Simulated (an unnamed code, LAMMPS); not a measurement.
# Li+ BF4- in gamma-butyrolactone and acetonitrile and diethyl carbonate at 480 K (102 atoms): cheaper and dearer calculations compared, part 3 of 5

One fixed geometry of Li+ BF4- in gamma-butyrolactone and acetonitrile and diethyl carbonate at 480 K (102 atoms) is solved on a ladder of settings. A setting counts as converged where the r.m.s. difference of forces stays under 1 % of the r.m.s. force.

unnamed code; Kohn-Sham DFT, PBE+D4, PAW (set soft_2), plane waves.

The cell: 30 C, 12 O, 50 H, 4 N, 1 B, 4 F and 1 Li. The network of contacts between molecules at the start is that of the classical potential that made the cell. The density was typed from a rule of thumb and may lie off the real one at this temperature. Only the Γ point is sampled in the main run, in a cell whose shortest periodic width is 11 Å.

So far. Step 7 (Support functions high): The refusal is over memory: the job needs 13.50 GiB where 8.00 GiB were allowed.

## 8. Charge -1 (smearing 0.025 eV, spin polarised)

One electron is added with the atoms held, which probes the frontier levels; spin is allowed. Besides, the occupations change to fermi-dirac smearing of 0.025 eV.

This step: Kohn-Sham DFT, PBE+D4, PAW (set soft_2), plane waves (unnamed code).

File input.yaml:

```yaml
crystal:
  lattice:
    - [10.91841, 0.0, 0.0]
    - [0.0, 10.91841, 0.0]
    - [0.0, 0.0, 10.91841]
  atoms:
    [... the 102 atom lines of step 3 ...]
total_charge: -1
kpoints:
  mp_grid: { grid: [1, 1, 1] }
hamiltonian:
  xc: pbe
  dispersion: d4
scf:
  occupations: { method: fermi_dirac, width: 0.025 }
  lower_state_search: "off"
output:
  forces: true
  stress: true
  populations: true
  dos:
    method: { smearing: { sigma: 0.15 } }
    de: 0.1
    projected: { site_lists: { B: [B], C: [C], F: [F], H: [H], Li: [Li] } }
  eigenvalues: true
  write_density: true
  write_potential: true
  volumetric_format: npy
magnetization:
  spin_polarized: true
```

Started as:

```sh
dft run input.yaml --threads 4 --pin off --max-ram 8192MiB --backend cpu --events-out ev --progress --plain --runs-dir out
```

Numbers of over 12 decimals in the logs are rounded to 6 here.

Log:

```text
[...]
Crystal: 102 atoms, lattice volume = 1301.602 Å³
Basis set: ecut = 420 eV, 25413 PW (Γ), exchange–correlation on 150×150×150 points (8 copies of the dense FFT grid, shifted against one another)
Bands: 251, of which v1, the nominal top of the filled ones, is band 149 counted from 1 (148 counted from 0)
Symmetry: 1 space group operations
[...]
k-points: 1
[...]
SCF iter   1: F=—  HF=-20343.084304 eV  |F-HF|=—  |Δ(HF+E_count)|=         —  Δρ=8.19e-2 (↑8.19e-2 ↓8.19e-2)  dr2=6.24e2  dr2_m=0.00e0  M=0.000 μB ∫|m|=0.000 μB  β_m=0.30  ethr=3.10e-3  ⟨swp⟩=6.0  Hψ=1155  notcnv=0  defer=29
[...]
spin=Collinear: Resta preconditioning applied to the charge; magnetization (m = ρ↑ − ρ↓) channel mixes plain (no charge-response kernel on spin).
SCF iter   2: F=—  HF=-20295.964299 eV  |F-HF|=—  |Δ(HF+E_count)|=    4.71e1  Δρ=4.40e-2 (↑4.40e-2 ↓4.40e-2)  dr2=9.27e1  dr2_m=0.00e0  M=0.000 μB ∫|m|=0.000 μB  β_m=0.30  ethr=3.10e-3  ⟨swp⟩=7.0  Hψ=644  notcnv=0  defer=90
SCF iter   3: F=—  HF=-20275.187926 eV  |F-HF|=—  |Δ(HF+E_count)|=    2.08e1  Δρ=2.68e-2 (↑2.68e-2 ↓2.68e-2)  dr2=3.57e1  dr2_m=0.00e0  M=0.000 μB ∫|m|=0.000 μB  β_m=0.54  ethr=3.10e-3  ⟨swp⟩=4.0  Hψ=456  notcnv=0  defer=94
[...]
SCF iter  32: F=-20262.736381 eV  HF=-20262.736381 eV  |F-HF|=5.19e-9  |Δ(HF+E_count)|=   1.09e-8  Δρ=4.19e-7 (↑2.59e-7 ↓4.19e-7)  dr2=6.65e-9  dr2_m=7.92e-10  M=0.369 μB ∫|m|=0.508 μB  β_m=0.71  ethr=3.37e-11  ⟨swp⟩=21.5  Hψ=5677  notcnv=0
SCF iter  33: F=-20262.736381 eV  HF=-20262.736381 eV  |F-HF|=8.37e-10  |Δ(HF+E_count)|=  5.46e-11  Δρ=1.83e-7 (↑1.83e-7 ↓1.52e-7)  dr2=1.07e-9  dr2_m=2.17e-10  M=0.369 μB ∫|m|=0.508 μB  ethr=2.24e-12  ⟨swp⟩=5.0  Hψ=2297  notcnv=0
SCF 1 converged in 33 iterations: F = -20262.736381 eV  dr2 = 1.07e-9
[...]
SCF converged after 33 iterations
Magnetization: 0.3694 μB (148.6847 up, 148.3153 down)
Absolute magnetization: 0.5091 μB (∫|ρ↑−ρ↓|, with the PAW one-centre terms)
[...]
Per-site moments (μB) at R_I (Å): [(0.000120732, 0.430308), (3.0475146150415463e-6, 0.426784), (0.00020074, 0.560485), (0.000652193, 0.500859), (0.000633653, 0.500859), [...]
Free energy (F): -20262.736381 eV
[...]
Internal energy: -20262.696779 eV  (E = F + TS)
E sigma→0 (E₀):  -20262.716580 eV
Entropy (-TS):   -0.039602 eV (-0.388 meV/atom)
Fermi energy:    2.861305 eV
[...]
Σ components = -20262.736381   (vs F -20262.736381, Δ=0.00e0)
--- Forces (eV/Å), atoms counted from 1 ---
  atom   1  C      0.66661166     1.95477105     0.39993948
  atom   2  C     -0.44173598    -3.82290689    -1.75426241
  atom   3  O     -1.12060609     2.10545708     0.54064346
  atom   4  C      1.23107373    -0.72860914    -1.52316609
[...]
atom 102  Li     0.08579577     0.32559470    -0.43985930
  max |Σ_I F_I| component: 3.48e-5 eV/Å
--- Stress (GPa, compression-positive) ---
        1.829743       0.605574       0.020002
        0.605572       2.208779       0.266041
        0.020000       0.266044       2.786825
  P = ⅓ Tr σ = 2.2751 GPa (22.751 kbar)
--- Band table (eV) ---
[...]
--- Löwdin populations: 102 sites ---
  site symbol       q [e]    m [muB]
     0      C      4.4920     0.0010
     1      C      4.0633     0.0001
     2      O      6.2737     0.0002
[...]
101     Li      2.2475    -0.0033
  spilling = 0.013887 (of n_electrons = 297.000000)
```

Wall time 48 s (4 threads of Arm Neoverse V2, shared host); peak memory 2.1 GiB; 3.1 min of CPU time.

The program notes that spin was on with no starting moments.

Keys that differ from the reference: magnetization.spin_polarized = true, scf.lower_state_search = "off", scf.occupations.method = "fermi_dirac", scf.occupations.width = 0.025 and total_charge = -1.

Forces differ from the reference by 162 meV/Å r.m.s., 13 % of their size. It took 3.6 times the reference's time (shared host, so rough). The charged cell sits on a uniform background, and 3 levels, counted over both spins, are partly filled, with a moment of 0.37 μB; smearing, self-interaction or a start without moments can each leave the charge so.

Read from the output:

```
free energy                             : -20262.7364 eV
free energy per atom                    : -198.6543 eV/atom
SCF cycles                              : 33
pressure                                : 2.275 GPa
r.m.s. force component                  : 1.269 eV/Å
longest force                           : 5.219 eV/Å
Fermi energy                            : 2.861 eV
levels partly filled by over 2 per cent : 3
total moment                            : 0.3694 μB
absolute moment                         : 0.5091 μB
spilling of the projection              : 0.01389
```

Length of the force by element and coordination:

```csv
element,coordination,atoms,mean length of the force (eV/Å),spread,least,most
B,all,1,2.33,0,2.33,2.33
C,all,30,2.61,1.23,0.547,5.15
C,2,4,4.01,1.47,1.50,5.15
C,3,5,2.63,1.41,0.547,4.33
C,4,21,2.33,0.918,0.824,4.34
F,all,4,2.34,1.07,1.29,3.92
F,1,3,2.21,1.21,1.29,3.92
F,2,1,2.74,0,2.74,2.74
H,all,50,1.28,0.701,0.234,3.48
Li,all,1,0.554,0,0.554,0.554
N,all,4,3.68,1.47,1.27,5.22
N,1,3,4.49,0.535,3.95,5.22
N,2,1,1.27,0,1.27,1.27
O,all,12,1.58,0.985,0.294,3.27
O,1,3,1.56,0.951,0.844,2.91
O,2,9,1.59,0.996,0.294,3.27
```

Löwdin charges by element and coordination (they lack the spilled electrons, 0.040 e an atom on average):

```csv
element,coordination,atoms,mean charge (e),spread,least,most
B,all,1,0.887,0,0.887,0.887
C,all,30,-0.0731,0.385,-0.525,0.699
C,2,4,0.237,0.0264,0.210,0.280
C,3,5,0.607,0.0711,0.506,0.699
C,4,21,-0.294,0.181,-0.525,-0.0405
F,all,4,-0.393,0.0171,-0.411,-0.371
F,1,3,-0.388,0.0168,-0.411,-0.371
F,2,1,-0.409,0,-0.409,-0.409
H,all,50,0.207,0.0277,0.158,0.267
Li,all,1,0.752,0,0.752,0.752
N,all,4,-0.232,0.03,-0.284,-0.211
N,1,3,-0.215,0.0054,-0.223,-0.211
N,2,1,-0.284,0,-0.284,-0.284
O,all,12,-0.346,0.0779,-0.457,-0.252
O,1,3,-0.420,0.0366,-0.457,-0.370
O,2,9,-0.321,0.0722,-0.457,-0.252
```

Magnetic moments by element and coordination:

```csv
element,coordination,atoms,mean moment (μB),spread,least,most
B,all,1,0,0,0,0
C,all,30,0.0019,0.0103,-0.0053,0.0565
C,2,4,0.0015,0.0028,-5.0e-4,0.0063
C,3,5,0.0104,0.0231,-0.0053,0.0565
C,4,21,0,9.0e-4,-0.0038,8.0e-4
F,all,4,1.0e-4,0,0,1.0e-4
F,1,3,1.0e-4,0,0,1.0e-4
F,2,1,1.0e-4,0,1.0e-4,1.0e-4
H,all,50,2.0e-4,9.0e-4,-5.0e-4,0.0045
Li,all,1,0.0016,0,0.0016,0.0016
N,all,4,8.0e-4,0.0016,-3.0e-4,0.0035
N,1,3,-1.0e-4,2.0e-4,-3.0e-4,1.0e-4
N,2,1,0.0035,0,0.0035,0.0035
O,all,12,0.0026,0.0066,-0.0015,0.0227
O,1,3,3.0e-4,3.0e-4,1.0e-4,6.0e-4
O,2,9,0.0033,0.0075,-0.0015,0.0227
```

Density of states as counts of states in windows of 1 eV (from the Fermi level), total and the larger projections:

```csv
from (eV),to (eV),total up,total down,C p,H s,F p,C s
-18,-17,5.5,5.6,2.0,2.7,0.0,5.5
-17,-16,2.8,2.8,0.9,0.9,0.0,2.7
-16,-15,1.1,1.1,0.4,0.5,0.0,0.8
-15,-14,2.1,2.1,1.2,0.8,0.0,1.3
-14,-13,4.0,4.0,2.2,1.9,0.0,2.4
-13,-12,5.9,5.9,4.1,1.8,0.0,1.5
-12,-11,11.5,11.4,11.1,3.3,1.5,1.4
-11,-10,12.7,12.8,10.4,3.9,1.8,0.8
-10,-9,15.8,15.7,15.0,5.5,3.1,0.2
-9,-8,9.7,9.9,9.1,3.0,0.3,0.3
-8,-7,21.8,21.6,14.9,5.9,6.1,0.2
-7,-6,14.8,15.1,10.2,5.0,3.8,0.1
-6,-5,12.9,12.8,3.4,1.8,5.6,0.2
-5,-4,0.6,0.6,0.1,0.0,0.0,0.0
-4,-1,0.0,0.0,0.0,0.0,0.0,0.0
-1,0,1.1,0.7,0.5,0.4,0.0,0.2
0,1,10.5,10.8,8.1,3.4,0.0,1.0
1,2,11.8,11.9,5.8,5.3,0.0,1.8
2,3,11.4,11.4,4.2,5.3,0.0,2.1
3,4,13.3,13.2,5.6,5.2,0.0,1.9
4,5,16.9,16.9,7.0,6.1,0.0,2.3
```

Between -26 and -18 eV lie 36 more states.

The stored curve holds about 281 of the 297 electrons; the rest, give or take the few that broadening carries across the Fermi level, lie in deeper levels below its range.

Not all projections were asked for or kept, so they needn't add up to the total.

The levels nearest the highest filled one (over half full), pooled over k-points and spins:

```csv
level less the highest filled one (eV),occupation
-5.11,1
-5.10,1
-5.08,1
-4.99,1
-4.99,1
0,0.608
0.0307,0.312
0.073,0.077
0.157,0.003
0.238,0
0.259,0
0.267,0
```

Spin density in the ac plane at fractional y = 0.245, with atoms of O and C and H and B and F within 0.2 Å of it.

Ten even steps from '_' (-1.92 × 1e-4 e/Å³) to '@' (5.91 × 1e-4 e/Å³), each cell a mean:
```
----------::::::::::::::::::--::::::::::::::::::::==@@....::--
::::::::::::::::::::::::::::::::::::::------::::::--==__..::--
::::::::::::::::::::::::::::::::::::::------::::::::::::::::--
::::::::::::::::::::::::::::::::::::::::::::::::::::::::::--::
::::::::::::::::::::::::--**==::::::::::::::::::::::::::::--::
::::::::::----------::::::----::::::::::::::::::::::::::------
--------------==------::::::::::::::::--++++--::::::::--------
----------==========----::::::::::::::--==--::::::::::::------
----------==========----::::::::::::::::....::----::::::::----
::----------======------::::::::::::::::::::::====::::..::::::
::::------------------::::::::::::::::::::::----::::::::::::::
::::----------------::::::::::::::::::::::------::::::::::--::
::::::----------::::::::::::::::::::::::::::----::::::::::::::
::::::------::::::::::::........::::::::::::::::::::::::--::::
::::::::::::::::::::::......::::::::::::::::::::::::::==%%--..
::::::::::::::::::::::....::--==--::::::..::::::::::::--==::::
::::::::::::::::::::::::::::==##++::::::....::::::::::::::::::
::::::::::::::::::::::::::::....__..::::....::::::::::::::::::
::::::::::::::::::::::::::::..____..::::....::::::::::::::::::
::::::::::::::::::::::::::::::::::::::::....::::::::::::::::::
::::::::::::::::::::::::::::::::::::::::::::::::::::::::::--::
::::------::::::::::::::::::::::::::::::::::::::::::::..::--::
::----====--::::::::::::::::::::::::::::::::::::::::::::::::::
::--======--::::::::::::::::::::::::::::::::::::::--==--::::::
```
Columns run along a (10.9 Å), rows up along c (10.9 Å). Atoms in or near the plane, at fractional coordinates: O at (0.87, 0.97), C at (0.68, 0.68), O at (0.92, 0.39), H at (0.57, 0.25), B at (0.36, 0.91), F at (0.43, 0.81), F at (0.45, 0.01).

Electrostatic potential energy in the ac plane at fractional y = 0.245, with atoms of O and C and H and B and F within 0.2 Å of it. With pseudopotentials it is smooth inside the atoms' cores, unlike the true potential.

Values in eV, 13 rows by 16 columns, each cell a mean:
```
  3   3   4   5   0 -23 -29 -16   4   6   5   5   4 -23 -32   0
  5   5   5   5   0 -22 -29  -8   5   6   5   5   5   3   2   4
  5   5   5   5   4   2 -28 -30   4   5   4   3   3   5   5   5
  5   5   5   5   5   5   3   2   5   2 -20 -20   0   4   5   5
  4   4   4   4   5   5   5   5   5   0 -25 -26 -10 -10 -11   3
  2   4   4   4   4   4   5   5   4   3   1  -8 -25 -20 -25  -4
  0   4   4   4   4   4   4   4   4   4   2  -8   0   0 -12 -18
  3   4   4   4   4   4   3   2   3   3   3   3   4   2 -33 -28
  5   5   4   3   3   3   0 -18 -14   1   3   4   5   5 -11  -8
  5   4   4   4   4   3  -1 -26 -31 -20   2   4   5   5   5   5
  3   4   4   4   4   4   1   0   1  -1   3   4   4   4   0  -5
  1   2   3   4   5   5   5   4   5   5   4   4   4   0 -24 -23
  0  -8  -1   4   4   3 -14 -31   0   5   5   5   4  -8 -29 -14
```
Columns run along a (10.9 Å; values clipped at the 3rd and 97th percentile), rows up along c (10.9 Å). Atoms in or near the plane, at fractional coordinates: O at (0.87, 0.97), C at (0.68, 0.68), O at (0.92, 0.39), H at (0.57, 0.25), B at (0.36, 0.91), F at (0.43, 0.81), F at (0.45, 0.01).

## 9. K-mesh 2×2×2

Large cells are often run on few k-points; this run checks whether the reference had enough.

input.yaml, the sections that differ from step 8:

```yaml
kpoints:
  mp_grid: { grid: [2, 2, 2] }
scf:
  occupations: { method: fixed }
output:
  forces: true
  stress: true
  populations: true
  dos:
    method: { smearing: { sigma: 0.1 } }
    de: 0.1
    projected: { site_lists: { B: [B], C: [C], F: [F], H: [H], Li: [Li] } }
  eigenvalues: true
# crystal, hamiltonian: as in step 8
# total_charge: removed
# magnetization: removed
```

Log:

```text
[...]
Crystal: 102 atoms, lattice volume = 1301.602 Å³
Basis set: ecut = 420 eV, 25413 PW (Γ), exchange–correlation on 150×150×150 points (8 copies of the dense FFT grid, shifted against one another)
Bands: 250, of which v1, the nominal top of the filled ones, is band 148 counted from 1 (147 counted from 0)
Symmetry: 1 space group operations
[...]
k-points: 8
[...]
SCF iter   1: F=—  HF=-20265.502183 eV  |F-HF|=—  |Δ(HF+E_count)|=         —  Δρ=4.79e-3  dr2=4.28e-1  ethr=1.77e-3  ⟨swp⟩=5.0  Hψ=7004  notcnv=0  defer=799
[...]
SCF iter  10: F=—  HF=-20265.399682 eV  |F-HF|=—  |Δ(HF+E_count)|=   6.20e-8  Δρ=3.01e-6  dr2=1.29e-7  ethr=2.06e-10  ⟨swp⟩=2.0  Hψ=2449  notcnv=0  defer=798
SCF iter  11: F=-20265.399682 eV  HF=-20265.399682 eV  |F-HF|=1.06e-8  |Δ(HF+E_count)|=   1.05e-8  Δρ=1.27e-6  dr2=2.30e-8  ethr=3.38e-11  ⟨swp⟩=18.5  Hψ=16510  notcnv=0
SCF 1 converged in 11 iterations: F = -20265.399682 eV  dr2 = 2.30e-8
[...]
SCF converged after 11 iterations
Free energy (F): -20265.399682 eV
[...]
Internal energy: -20265.399682 eV  (E = F + TS)
E sigma→0 (E₀):  -20265.399682 eV
Fermi energy:    -1.919950 eV
[...]
Σ components = -20265.399682   (vs F -20265.399682, Δ=0.00e0)
--- Forces (eV/Å), atoms counted from 1 ---
  atom   1  C      0.66770439     1.94463587     0.40029194
  atom   2  C     -0.42550528    -3.82135607    -1.72374784
  atom   3  O     -1.18538245     2.18349130     0.56110161
  atom   4  C      1.52037823    -0.81816543    -1.66098234
[...]
atom 102  Li    -0.13668095     0.49499863    -0.44264496
  max |Σ_I F_I| component: 8.73e-5 eV/Å
--- Stress (GPa, compression-positive) ---
        1.592286       0.594809       0.020386
        0.594807       2.187164       0.240321
        0.020384       0.240324       2.710708
  P = ⅓ Tr σ = 2.1634 GPa (21.634 kbar)
--- Band table (eV; the first three rows and the last of 8) ---
[...]
--- Löwdin populations: 102 sites ---
  site symbol       q [e]
     0      C      4.4878
     1      C      4.0584
     2      O      6.2714
[...]
101     Li      2.2263
  spilling = 0.013471 (of n_electrons = 296.000000)
```

It took 94 s on 4 threads; peak memory 6.2 GiB.

Forces differ from the reference by 1.3 meV/Å r.m.s., 0.10 % of their size, well within a tolerance of 1 %. It took 94 s and 11 cycles; the reference's time can't be set against it, since the two runs asked for unlike analyses.

## 10. Functional RPBE+D4

This functional strengthens the gradient correction of exchange, which tends to weaken binding against PBE. Besides, the parameters of the dispersion term change with the functional.

This step: Kohn-Sham DFT, RPBE+D4, PAW (set soft_2), plane waves (unnamed code).

input.yaml, as its differences from that of step 9:

```diff
@@ -8,5 +8,5 @@
 kpoints:
-  mp_grid: { grid: [2, 2, 2] }
+  mp_grid: { grid: [1, 1, 1] }
 hamiltonian:
-  xc: pbe
+  xc: rpbe
   dispersion: d4
@@ -17,3 +17,3 @@
   stress: true
-  populations: true
+  populations: intrinsic
   dos:
```

Log:

```text
[...]
Crystal: 102 atoms, lattice volume = 1301.602 Å³
Basis set: ecut = 420 eV, 25413 PW (Γ), exchange–correlation on 150×150×150 points (8 copies of the dense FFT grid, shifted against one another)
Bands: 250, of which v1, the nominal top of the filled ones, is band 148 counted from 1 (147 counted from 0)
Symmetry: 1 space group operations
[...]
k-points: 1
[...]
SCF iter   1: F=—  HF=-20357.208837 eV  |F-HF|=—  |Δ(HF+E_count)|=         —  Δρ=6.11e-3  dr2=5.32e-1  ethr=1.77e-3  ⟨swp⟩=5.0  Hψ=876  notcnv=0  defer=99
[...]
SCF iter  10: F=—  HF=-20357.061013 eV  |F-HF|=—  |Δ(HF+E_count)|=   3.28e-7  Δρ=3.41e-6  dr2=1.64e-7  ethr=2.36e-10  ⟨swp⟩=2.0  Hψ=295  notcnv=0  defer=100
SCF iter  11: F=-20357.061013 eV  HF=-20357.061013 eV  |F-HF|=2.07e-8  |Δ(HF+E_count)|=   5.73e-8  Δρ=1.26e-6  dr2=2.36e-8  ethr=3.38e-11  ⟨swp⟩=19.0  Hψ=2173  notcnv=0
SCF 1 converged in 11 iterations: F = -20357.061013 eV  dr2 = 2.36e-8
[...]
SCF converged after 11 iterations
Free energy (F): -20357.061013 eV
[...]
Internal energy: -20357.061013 eV  (E = F + TS)
E sigma→0 (E₀):  -20357.061013 eV
Fermi energy:    -1.809635 eV
[...]
Σ components = -20357.061013   (vs F -20357.061013, Δ=0.00e0)
--- Forces (eV/Å), atoms counted from 1 ---
  atom   1  C      0.82369468     1.89914175     0.35543499
  atom   2  C     -0.47964976    -3.80011306    -1.47691325
  atom   3  O     -1.30904647     2.03502335     0.39345508
  atom   4  C      1.48038097    -0.81321665    -1.63604271
[...]
atom 102  Li    -0.16290523     0.52770665    -0.42396111
  max |Σ_I F_I| component: 9.17e-5 eV/Å
--- Stress (GPa, compression-positive) ---
        2.226962       0.639614       0.029443
        0.639612       2.713594       0.147280
        0.029440       0.147284       3.451795
  P = ⅓ Tr σ = 2.7975 GPa (27.975 kbar)
--- Band table (eV) ---
[...]
--- intrinsic populations: 102 sites ---
  site symbol       q [e]
     0      C      4.5534
     1      C      4.1218
     2      O      6.3312
[...]
101     Li      2.2217
  spilling = 0.000000 (of n_electrons = 296.000000)
```

Wall time 13 s (4 threads); peak memory 1.4 GiB.

Forces differ from the reference by 94 meV/Å r.m.s., 7.5 % of their size; the pressure by +0.64 GPa and the gap by +0.045 eV.

(Part 3 of 5 ends here.)

[Logs are printed without paths, hosts, clocks, repeated set-up lines and the standing remarks that a program may print on its own settings, such as how far it seeks lower states.]

[Hosts, paths, dates, database ids (printed as entryN), source tags and the programs' standing remarks are cut or masked in the printed files.]
